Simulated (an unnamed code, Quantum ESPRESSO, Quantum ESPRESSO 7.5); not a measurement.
## Complex bands of CsBr, caesium chloride type, lattice constant set to 4.205 Å

How good a tunnel barrier is CsBr, caesium chloride type, lattice constant set to 4.205 Å?

Method: plane-wave DFT, PBE, GBRV ultrasoft pseudopotentials (cross-check by the unnamed code with PAW datasets), in Quantum ESPRESSO 7.5.

The structure was built from a prototype and need not be the compound's stable phase.

### 1. The structure

The structure is cubic, space group Pm-3m (No. 221). Conventional cell: a = 4.205 Å, b = 4.205 Å, c = 4.205 Å, α = 90.00°, β = 90.00°, γ = 90.00°. Nearest to Cs lie 8 Br at 3.64 Å. Nearest to Br lie 8 Cs at 3.64 Å. Farther neighbours and most contacts between anions are not listed.

### 2. SCF with pw.x

pwcond needs a cell whose third axis lies along the current and stands perpendicular to the other two.

Input file scf.in:

```
&control
  prefix = 'scf'
  outdir = './out'
  pseudo_dir = './pseudo'
  calculation = 'scf'
  tprnfor = .true.
/
&system
  ibrav = 0
  nat = 2
  ntyp = 2
  ecutwfc = 40
  ecutrho = 200
  occupations = 'fixed'
  nbnd = 12
/
&electrons
  conv_thr = 1e-09
  mixing_beta = 0.6
  electron_maxstep = 120
/
ATOMIC_SPECIES
  Cs  132.9055  cs_pbe_v1.uspp.F.UPF
  Br  79.9040  br_pbe_v1.4.uspp.F.UPF
CELL_PARAMETERS angstrom
  4.20500000000000 0.00000000000000 0.00000000000000
  0.00000000000000 4.20500000000000 0.00000000000000
  0.00000000000000 0.00000000000000 4.20500000000000
ATOMIC_POSITIONS crystal
  Cs  0.000000000000 0.000000000000 0.000000000000
  Br  0.500000000000 0.500000000000 0.500000000000
K_POINTS automatic
  6 6 6 0 0 0
```

Command:

```sh
OMP_NUM_THREADS=1 mpirun -n 2 pw.x -nk 2 -in scf.in > scf.out
```

Then come: complex bands with pwcond.x; complex band structure, with nz1 = 11; complex bands with pwcond.x, with nenergy = 0; cross-check with the unnamed code; by hand. Settings of the main run: cutoff 40 Ry, fixed occupations, nbnd 12, SCF threshold 1.00e-9 Ry, gbrv-pbe-1.5 potentials, 6×6×6 k-mesh.

**Question.** What will these runs give for the smallest κ at mid-gap among the four k points, at the zone centre; and peak of the smallest κ in the stop band at the zone centre?

With a gap of 4.75 eV on the mesh, the smallest κ at mid-gap among the four k points, at the zone centre is 0.313 Å⁻¹ (PBE, GBRV ultrasoft). For a barrier with the Fermi level at mid-gap the slowest state found, at the zone centre, loses a factor of ten in probability every 3.7 Å or so. Stop bands away from the zone centre are mostly wider than the gap, so their peaks can lie above the conduction bottom.

* smallest κ at mid-gap among the four k points, at the zone centre: 0.313 Å⁻¹
* peak of the smallest κ in the stop band at the zone centre: 0.314 Å⁻¹
* peak of the smallest κ in the stop band at (1/2, 0): 0.520 Å⁻¹
* peak of the smallest κ in the stop band at (1/2, 1/2): 0.346 Å⁻¹
* peak of the smallest κ in the stop band at (1/4, 0): 0.435 Å⁻¹
* energy of the peak at the zone centre, over the highest filled level: 2.07 eV
* peak at the zone centre by the unnamed code: 0.314 Å⁻¹

At the zone centre pwcond's peak is 0.314 and the unnamed code's 0.314 1/Å, 0 % apart. A semilocal gap is too small, often by a third to a half and by more in narrow-gap crystals, so real barriers decay faster. Spin-orbit coupling is left out; depending on the atoms that carry the levels of interest, it can split and shift them by tens to hundreds of meV.

Measured cost (PBE, CsBr, 2 atoms):

| program | run | k-mesh | cutoff | hardware | runs | wall time |
| --- | --- | --- | --- | --- | --- | --- |
| unnamed code | SCF and transmission | 6×6×6 | 420 eV | 2 threads of Arm Neoverse N1, overloaded host | 1 | 70 s |

Each time is that of one step. Some steps read the files of earlier runs, which need not all be listed here.

[Logs are printed without paths, hosts, clocks, repeated set-up lines and the standing remarks that a program may print on its own settings, such as how far it seeks lower states.]

[Hosts, paths, dates, database ids (printed as entryN), source tags and the programs' standing remarks are cut or masked in the printed files.]

[Maps of the electrostatic potential energy from the unnamed code leave out the sawtooth potential of an applied field or a dipole correction, so their vacuum need not be flat; planar profiles and work functions include it.]
